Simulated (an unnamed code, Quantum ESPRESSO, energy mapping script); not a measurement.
# ScNiO2 in the infinite layer structure: J from the energies of magnetic orders

How strongly do the moments of ScNiO2 in the infinite layer structure couple under PBEsol+U (1.5 eV), QE, GBRV? The plan is to run several orders and fit a Heisenberg model.

Method: PBEsol with U = 1.5 eV on Ni d, ortho-atomic projectors; plane waves, U on orthogonalised atomic orbitals unless named otherwise, collinear spin, no spin–orbit coupling, in Quantum ESPRESSO 7.5.

## 1. The structure

Symmetry: P4/mmm, No. 123, tetragonal system. The conventional cell has a = 3.725 Å, b = 3.725 Å, c = 2.800 Å, α = 90.00°, β = 90.00°, γ = 90.00°. Sc has 8 O at 2.33 Å nearest. Nearest to Ni lie 4 O at 1.86 Å. O has 2 Ni at 1.86 Å and 4 Sc at 2.33 Å nearest. infinite layer prototype, lattice guessed from radii. Farther neighbours and most contacts between anions are not listed.

This cell was built for the study (infinite layer prototype, lattice guessed from radii), not taken from an experiment; the compound need not form in this structure.

The cell was relaxed beforehand in the unnamed code under LDA with U = 5.7 eV on Ni d, ortho-atomic projectors, from parallel moments.

A Hubbard U penalises fractional filling of the shell. It raises the cost of virtual hops to the neighbours, so couplings that rest on such hops usually weaken. These runs use Quantum ESPRESSO.

## 2. Parallel start in cell A (8 atoms)

The parallel order is the zero of energy for this cell and mesh.

The potential files are GBRV's for PBEsol; pw.x takes the functional from them. The tables below number the atoms in the order of the source structure, while pw.in lists the atoms with a U first.

pw.in reads:

```
&control
  calculation = 'scf'
  prefix = 'pw'
  outdir = './tmp/'
  pseudo_dir = './pseudo/'
  verbosity = 'low'
/
&system
  ibrav = 0
  nat = 8
  ntyp = 3
  ecutwfc = 45
  ecutrho = 360
  nbnd = 57
  occupations = 'smearing'
  smearing = 'fd'
  degauss = 0.00367493
  nspin = 2
  starting_magnetization(1) = 0.1111
/
&electrons
  conv_thr = 2.0e-08
  electron_maxstep = 120
  mixing_beta = 0.3
  mixing_mode = 'plain'
/
ATOMIC_SPECIES
  Ni 58.6934 Ni.upf
  Sc 44.9559 Sc.upf
  O 15.9990 O.upf
CELL_PARAMETERS angstrom
  3.72454134 0.00000000 0.00000000
  0.00000000 3.72454134 0.00000000
  0.00000000 0.00000000 5.59902407
ATOMIC_POSITIONS crystal
  Ni 0.00000000 0.00000000 0.00000000
  Ni 0.00000000 0.00000000 0.50000000
  Sc 0.50000000 0.50000000 0.25000000
  Sc 0.50000000 0.50000000 0.75000000
  O 0.50000000 0.00000000 0.00000000
  O 0.50000000 0.00000000 0.50000000
  O 0.00000000 0.50000000 0.00000000
  O 0.00000000 0.50000000 0.50000000
K_POINTS automatic
  8 8 6 0 0 0
HUBBARD {ortho-atomic}
U Ni-3d 1.5
```

Command:

```console
$ OMP_NUM_THREADS=1 mpirun -n 4 pw.x -nk 4 -in pw.in > pw.out
```

Output:

```text
Program PWSCF v.7.5 starts
[...]
unit-cell volume          =     524.1487 (a.u.)^3
     number of atoms/cell      =            8
[...]
number of electrons       =        82.00
     number of Kohn-Sham states=           57
     kinetic-energy cutoff     =      45.0000  Ry
     charge density cutoff     =     360.0000  Ry
     scf convergence threshold =      2.0E-08
[...]
Exchange-correlation= SLA  PW   PSX  PSC
[...]
Hubbard projectors: ortho-atomic
     Hubbard parameters of DFT+U (Dudarev formulation) in eV:
[...]
atomic species   magnetization
[...]
16 Sym. Ops., with inversion, found
[...]
number of k points=    60  Fermi-Dirac smearing, width (Ry)=  0.0037
[...]
Number of occupied Hubbard levels =   16.0000
     Atomic wfc used for Hubbard projectors are orthogonalized
[...]
iteration #  1     ecut=    45.00 Ry     beta= 0.30
[...]
Number of occupied Hubbard levels =    7.3912
     total energy              =    -986.29678939 Ry
     estimated scf accuracy    <      47.12684436 Ry
     total magnetization       =     2.07 Bohr mag/cell
     absolute magnetization    =     3.51 Bohr mag/cell
     iteration #  2     ecut=    45.00 Ry     beta= 0.30
[...]
total energy              =   -1004.07725448 Ry
     estimated scf accuracy    <      30.86604314 Ry
     total magnetization       =     0.08 Bohr mag/cell
     absolute magnetization    =     0.20 Bohr mag/cell
     iteration #  3     ecut=    45.00 Ry     beta= 0.30
[...]
total energy              =   -1004.25100057 Ry
     estimated scf accuracy    <       7.69422564 Ry
     total magnetization       =     0.30 Bohr mag/cell
     absolute magnetization    =     0.47 Bohr mag/cell
     iteration #  4     ecut=    45.00 Ry     beta= 0.30
[...]
total energy              =   -1003.83234764 Ry
     estimated scf accuracy    <       2.70629738 Ry
     total magnetization       =     0.56 Bohr mag/cell
     absolute magnetization    =     0.76 Bohr mag/cell
     iteration #  5     ecut=    45.00 Ry     beta= 0.30
[...]
total energy              =   -1003.95782640 Ry
     estimated scf accuracy    <       0.35501165 Ry
     total magnetization       =     0.85 Bohr mag/cell
     absolute magnetization    =     1.13 Bohr mag/cell
     iteration #  6     ecut=    45.00 Ry     beta= 0.30
[...]
total energy              =   -1003.78465827 Ry
     estimated scf accuracy    <       1.02479382 Ry
     total magnetization       =     0.97 Bohr mag/cell
     absolute magnetization    =     1.42 Bohr mag/cell
     iteration #  7     ecut=    45.00 Ry     beta= 0.30
[...]
total energy              =   -1003.96523267 Ry
     estimated scf accuracy    <       0.99024681 Ry
     total magnetization       =     0.66 Bohr mag/cell
     absolute magnetization    =     0.83 Bohr mag/cell
     iteration #  8     ecut=    45.00 Ry     beta= 0.30
[...]
total energy              =   -1004.06691553 Ry
     estimated scf accuracy    <       0.10997385 Ry
     total magnetization       =     0.81 Bohr mag/cell
     absolute magnetization    =     1.04 Bohr mag/cell
     iteration #  9     ecut=    45.00 Ry     beta= 0.30
[...]
total energy              =   -1004.02734829 Ry
     estimated scf accuracy    <       0.19415090 Ry
     total magnetization       =     0.87 Bohr mag/cell
     absolute magnetization    =     1.11 Bohr mag/cell
     iteration # 10     ecut=    45.00 Ry     beta= 0.30
[...]
total energy              =   -1004.05861124 Ry
     estimated scf accuracy    <       0.08173831 Ry
     total magnetization       =     0.82 Bohr mag/cell
     absolute magnetization    =     0.95 Bohr mag/cell
[...]
total energy              =   -1004.06454098 Ry
[...]
iteration # 20     ecut=    45.00 Ry     beta= 0.30
[...]
total energy              =   -1004.06454057 Ry
     estimated scf accuracy    <       0.00000109 Ry
     total magnetization       =     1.05 Bohr mag/cell
     absolute magnetization    =     1.18 Bohr mag/cell
     iteration # 21     ecut=    45.00 Ry     beta= 0.30
[...]
total energy              =   -1004.06454205 Ry
     estimated scf accuracy    <       0.00000067 Ry
     total magnetization       =     1.06 Bohr mag/cell
     absolute magnetization    =     1.19 Bohr mag/cell
     iteration # 22     ecut=    45.00 Ry     beta= 0.30
[...]
total energy              =   -1004.06454227 Ry
     estimated scf accuracy    <       0.00000092 Ry
     total magnetization       =     1.05 Bohr mag/cell
     absolute magnetization    =     1.18 Bohr mag/cell
     iteration # 23     ecut=    45.00 Ry     beta= 0.30
[...]
total energy              =   -1004.06454264 Ry
     estimated scf accuracy    <       0.00000005 Ry
     total magnetization       =     1.06 Bohr mag/cell
     absolute magnetization    =     1.19 Bohr mag/cell
     iteration # 24     ecut=    45.00 Ry     beta= 0.30
[...]
Magnetic moment per site  (integrated on atomic sphere of radius R)
     atom   1 (R=0.206)  charge= 15.2182  magn=  0.4866
     atom   2 (R=0.206)  charge= 15.2182  magn=  0.4874
     atom   3 (R=0.258)  charge=  8.4125  magn= -0.0135
     atom   4 (R=0.258)  charge=  8.4125  magn= -0.0135
     atom   5 (R=0.206)  charge=  5.1770  magn=  0.0221
     atom   6 (R=0.206)  charge=  5.1770  magn=  0.0221
     atom   7 (R=0.206)  charge=  5.1770  magn=  0.0221
     atom   8 (R=0.206)  charge=  5.1770  magn=  0.0221
     End of self-consistent calculation
     =================== HUBBARD OCCUPATIONS ===================
     ------------------------ ATOM    1 ------------------------
     Tr[ns(  1)] (up, down, total) =   4.51759  4.02828  8.54587
     Atomic magnetic moment for atom   1 =   0.48931
     SPIN  1
     eigenvalues:
       0.759  0.870  0.960  0.960  0.969
     eigenvectors (columns):
      -0.000 -1.000  0.000 -0.000  0.000
      -0.000 -0.000 -0.221  0.975  0.000
      -0.000 -0.000 -0.975 -0.221  0.000
       1.000 -0.000 -0.000  0.000 -0.000
       0.000  0.000  0.000 -0.000  1.000
     occupation matrix ns (before diag.):
       0.870 -0.000 -0.000  0.000  0.000
      -0.000  0.960 -0.000  0.000  0.000
      -0.000 -0.000  0.960  0.000  0.000
       0.000  0.000  0.000  0.759 -0.000
[...]
SPIN  2
     eigenvalues:
[...]
eigenvectors (columns):
[...]
occupation matrix ns (before diag.):
[...]
------------------------ ATOM    2 ------------------------
     Tr[ns(  2)] (up, down, total) =   4.51793  4.02790  8.54583
     Atomic magnetic moment for atom   2 =   0.49003
     SPIN  1
     eigenvalues:
[...]
eigenvectors (columns):
[...]
occupation matrix ns (before diag.):
[...]
SPIN  2
     eigenvalues:
[...]
eigenvectors (columns):
[...]
occupation matrix ns (before diag.):
       0.841 -0.000 -0.000  0.000  0.000
      -0.000  0.952 -0.000  0.000  0.000
      -0.000 -0.000  0.952  0.000  0.000
       0.000  0.000  0.000  0.323 -0.000
       0.000  0.000  0.000 -0.000  0.961
     Number of occupied Hubbard levels =   17.0917
     Number of k-points >= 100: set verbosity='high' to print the bands.
     the Fermi energy is    15.3462 ev
!    total energy              =   -1004.06454267 Ry
     estimated scf accuracy    <       0.00000001 Ry
     smearing contrib. (-TS)   =      -0.00143728 Ry
     internal energy E=F+TS    =   -1004.06310539 Ry
     The total energy is F=E-TS. E is the sum of the following terms:
     one-electron contribution =    -540.19915033 Ry
     hartree contribution      =     319.65038504 Ry
     xc contribution           =    -126.30673335 Ry
     ewald contribution        =    -657.30515004 Ry
     Hubbard energy            =       0.09754330 Ry
     total magnetization       =     1.06 Bohr mag/cell
     absolute magnetization    =     1.19 Bohr mag/cell
     convergence has been achieved in  24 iterations
=------------------------------------------------------------------------------=
   JOB DONE.
=------------------------------------------------------------------------------=
```

It took 2.8 min on 4 MPI ranks of Arm Neoverse V2, shared host; peak memory 0.94 GiB.

Spin moment in the sphere by atom:

| atom | spin moment in the sphere (μB) |
| --- | --- |
| Sc1 | -0.013 |
| Sc2 | -0.013 |
| Ni3 | 0.487 |
| Ni4 | 0.487 |
| O5 | 0.022 |
| O6 | 0.022 |
| O7 | 0.022 |
| O8 | 0.022 |

The run ends ferromagnetic.

## 3. Compensated +− start in cell A (8 atoms)

This order reverses 2 of the 2 neighbours at 2.80 Å and 0 of the 4 neighbours at 3.73 Å, counted for an average magnetic atom.

pw.in: that of step 2 with these lines changed.

```diff
@@ -10,6 +10,6 @@
   nat = 8
-  ntyp = 3
+  ntyp = 4
   ecutwfc = 45
   ecutrho = 360
-  nbnd = 57
+  nbnd = 55
   occupations = 'smearing'
@@ -19,2 +19,3 @@
   starting_magnetization(1) = 0.1111
+  starting_magnetization(2) = -0.1111
 /
@@ -27,3 +28,4 @@
 ATOMIC_SPECIES
-  Ni 58.6934 Ni.upf
+  Ni1 58.6934 Ni.upf
+  Ni2 58.6934 Ni.upf
   Sc 44.9559 Sc.upf
@@ -35,4 +37,4 @@
 ATOMIC_POSITIONS crystal
-  Ni 0.00000000 0.00000000 0.00000000
-  Ni 0.00000000 0.00000000 0.50000000
+  Ni1 0.00000000 0.00000000 0.00000000
+  Ni2 0.00000000 0.00000000 0.50000000
   Sc 0.50000000 0.50000000 0.25000000
@@ -46,2 +48,3 @@
 HUBBARD {ortho-atomic}
-U Ni-3d 1.5
+U Ni1-3d 1.5
+U Ni2-3d 1.5
```

Output:

```text
[banner, memory and clock lines left out]
Program PWSCF v.7.5 starts
[...]
unit-cell volume          =     524.1487 (a.u.)^3
     number of atoms/cell      =            8
[...]
number of electrons       =        82.00
     number of Kohn-Sham states=           55
     kinetic-energy cutoff     =      45.0000  Ry
     charge density cutoff     =     360.0000  Ry
     scf convergence threshold =      2.0E-08
[...]
Exchange-correlation= SLA  PW   PSX  PSC
[...]
Hubbard projectors: ortho-atomic
     Hubbard parameters of DFT+U (Dudarev formulation) in eV:
[...]
atomic species   magnetization
[...]
16 Sym. Ops., with inversion, found
[...]
number of k points=    60  Fermi-Dirac smearing, width (Ry)=  0.0037
[...]
Number of occupied Hubbard levels =   16.0000
     Atomic wfc used for Hubbard projectors are orthogonalized
[...]
iteration #  1     ecut=    45.00 Ry     beta= 0.30
[...]
Number of occupied Hubbard levels =    7.3224
     total energy              =    -986.05798289 Ry
     estimated scf accuracy    <      47.59432830 Ry
     total magnetization       =     0.00 Bohr mag/cell
     absolute magnetization    =     3.15 Bohr mag/cell
     iteration #  2     ecut=    45.00 Ry     beta= 0.30
[...]
total energy              =   -1004.09781364 Ry
     estimated scf accuracy    <      31.19597377 Ry
     total magnetization       =     0.00 Bohr mag/cell
     absolute magnetization    =     0.20 Bohr mag/cell
     iteration #  3     ecut=    45.00 Ry     beta= 0.30
[...]
total energy              =   -1004.26565552 Ry
     estimated scf accuracy    <       7.89131971 Ry
     total magnetization       =     0.00 Bohr mag/cell
     absolute magnetization    =     0.37 Bohr mag/cell
[...]
total energy              =   -1004.06509355 Ry
[...]
iteration # 27     ecut=    45.00 Ry     beta= 0.30
[...]
total energy              =   -1004.06509365 Ry
     estimated scf accuracy    <       0.00000012 Ry
     total magnetization       =    -0.00 Bohr mag/cell
     absolute magnetization    =     1.15 Bohr mag/cell
     iteration # 28     ecut=    45.00 Ry     beta= 0.30
[...]
Magnetic moment per site  (integrated on atomic sphere of radius R)
     atom   1 (R=0.206)  charge= 15.2189  magn=  0.4897
     atom   2 (R=0.206)  charge= 15.2190  magn= -0.4899
     atom   3 (R=0.258)  charge=  8.4112  magn=  0.0000
[...]
atom   7 (R=0.206)  charge=  5.1768  magn=  0.0245
     atom   8 (R=0.206)  charge=  5.1768  magn= -0.0244
     End of self-consistent calculation
     =================== HUBBARD OCCUPATIONS ===================
     ------------------------ ATOM    1 ------------------------
     Tr[ns(  1)] (up, down, total) =   4.51913  4.02775  8.54689
     Atomic magnetic moment for atom   1 =   0.49138
     SPIN  1
     eigenvalues:
       0.762  0.867  0.961  0.961  0.969
     eigenvectors (columns):
      -0.000 -1.000  0.000 -0.000  0.000
      -0.000 -0.000 -0.273  0.962  0.000
[...]
occupation matrix ns (before diag.):
[...]
SPIN  2
     eigenvalues:
[...]
eigenvectors (columns):
[...]
occupation matrix ns (before diag.):
[...]
------------------------ ATOM    2 ------------------------
     Tr[ns(  2)] (up, down, total) =   4.02767  4.51925  8.54692
     Atomic magnetic moment for atom   2 =  -0.49158
     SPIN  1
     eigenvalues:
[...]
eigenvectors (columns):
[...]
occupation matrix ns (before diag.):
[...]
SPIN  2
     eigenvalues:
[...]
eigenvectors (columns):
[...]
occupation matrix ns (before diag.):
[...]
0.000  0.000  0.000  0.763 -0.000
       0.000  0.000  0.000 -0.000  0.969
     Number of occupied Hubbard levels =   17.0938
     Number of k-points >= 100: set verbosity='high' to print the bands.
     the Fermi energy is    15.3228 ev
!    total energy              =   -1004.06509368 Ry
     estimated scf accuracy    <       0.00000001 Ry
     smearing contrib. (-TS)   =      -0.00124319 Ry
     internal energy E=F+TS    =   -1004.06385050 Ry
     The total energy is F=E-TS. E is the sum of the following terms:
     one-electron contribution =    -540.22257997 Ry
     hartree contribution      =     319.67266677 Ry
     xc contribution           =    -126.30638529 Ry
     ewald contribution        =    -657.30515004 Ry
     Hubbard energy            =       0.09759804 Ry
     total magnetization       =    -0.00 Bohr mag/cell
     absolute magnetization    =     1.15 Bohr mag/cell
     convergence has been achieved in  28 iterations
```

The job ended after 3 min (4 MPI ranks; peak memory 0.94 GiB).

Spin moment in the sphere by atom:

| atom | spin moment in the sphere (μB) |
| --- | --- |
| Sc1 | 0.000 |
| Sc2 | 0.000 |
| Ni3 | 0.490 |
| Ni4 | -0.490 |
| O5 | 0.025 |
| O6 | -0.024 |
| O7 | 0.025 |
| O8 | -0.024 |

The run ends antiferromagnetic, 4.41 meV a magnetic atom below the parallel order of its cell, a difference that unlike orbital or electronic states can set, not exchange alone (energies taken at zero occupation width, not the printed F).

## 4. Parallel start in cell B (8 atoms)

A new cell needs its own zero of energy.

This run holds the same structure in another cell (a 3.725 → 2.800 Å, c 5.599 → 7.449 Å).

pw.in reads:

```
&control
  calculation = 'scf'
  prefix = 'pw'
  outdir = './tmp/'
  pseudo_dir = './pseudo/'
  verbosity = 'low'
/
&system
  ibrav = 0
  nat = 8
  ntyp = 3
  ecutwfc = 45
  ecutrho = 360
  nbnd = 57
  occupations = 'smearing'
  smearing = 'fd'
  degauss = 0.00367493
  nspin = 2
  starting_magnetization(1) = 0.1111
/
&electrons
  conv_thr = 2.0e-08
  electron_maxstep = 120
  mixing_beta = 0.3
  mixing_mode = 'plain'
/
ATOMIC_SPECIES
  Ni 58.6934 Ni.upf
  Sc 44.9559 Sc.upf
  O 15.9990 O.upf
CELL_PARAMETERS angstrom
  0.00000000 0.00000000 2.79951203
  3.72454134 0.00000000 0.00000000
  0.00000000 7.44908269 0.00000000
ATOMIC_POSITIONS crystal
  Ni 0.00000000 0.00000000 0.00000000
  Ni 0.00000000 0.00000000 0.50000000
  Sc 0.50000000 0.50000000 0.25000000
  Sc 0.50000000 0.50000000 0.75000000
  O 0.00000000 0.50000000 0.00000000
  O 0.00000000 0.50000000 0.50000000
  O 0.00000000 0.00000000 0.25000000
  O 0.00000000 0.00000000 0.75000000
K_POINTS automatic
  11 8 4 0 0 0
HUBBARD {ortho-atomic}
U Ni-3d 1.5
```

Output:

```text
[banner, memory and clock lines left out]
Program PWSCF v.7.5 starts
[...]
unit-cell volume          =     524.1487 (a.u.)^3
     number of atoms/cell      =            8
[...]
number of electrons       =        82.00
     number of Kohn-Sham states=           57
     kinetic-energy cutoff     =      45.0000  Ry
     charge density cutoff     =     360.0000  Ry
[...]
The total energy is F=E-TS. E is the sum of the following terms:
     one-electron contribution =    -540.20107401 Ry
     hartree contribution      =     319.65278229 Ry
     xc contribution           =    -126.30704090 Ry
     ewald contribution        =    -657.30515028 Ry
     Hubbard energy            =       0.09743978 Ry
     total magnetization       =     1.08 Bohr mag/cell
     absolute magnetization    =     1.20 Bohr mag/cell
     convergence has been achieved in  25 iterations
[key lines of the parts left out:]
!    total energy              =   -1004.06451508 Ry
the Fermi energy is    15.3519 ev
```

The job ended after 4.4 min (4 MPI ranks; peak memory 1.1 GiB; 17 min of CPU time).

The run ends ferromagnetic. For each magnetic atom its energy differs from the parallel run of the first cell by 0.31 meV, an error that one common reference would have brought in.

[end of part 1 of 2]

[Logs and program files are shortened in this print: banners, set-up blocks, solver, clock and traceback lines can be left out without a mark of their own.]

[Logs are printed without paths, hosts, clocks, repeated set-up lines and the standing remarks that a program may print on its own settings, such as how far it seeks lower states.]

[Hosts, paths, dates, database ids (printed as entryN), source tags and the programs' standing remarks are cut or masked in the printed files.]

[Where a cell is said to come from a database of computed structures, the database is the Materials Project.]
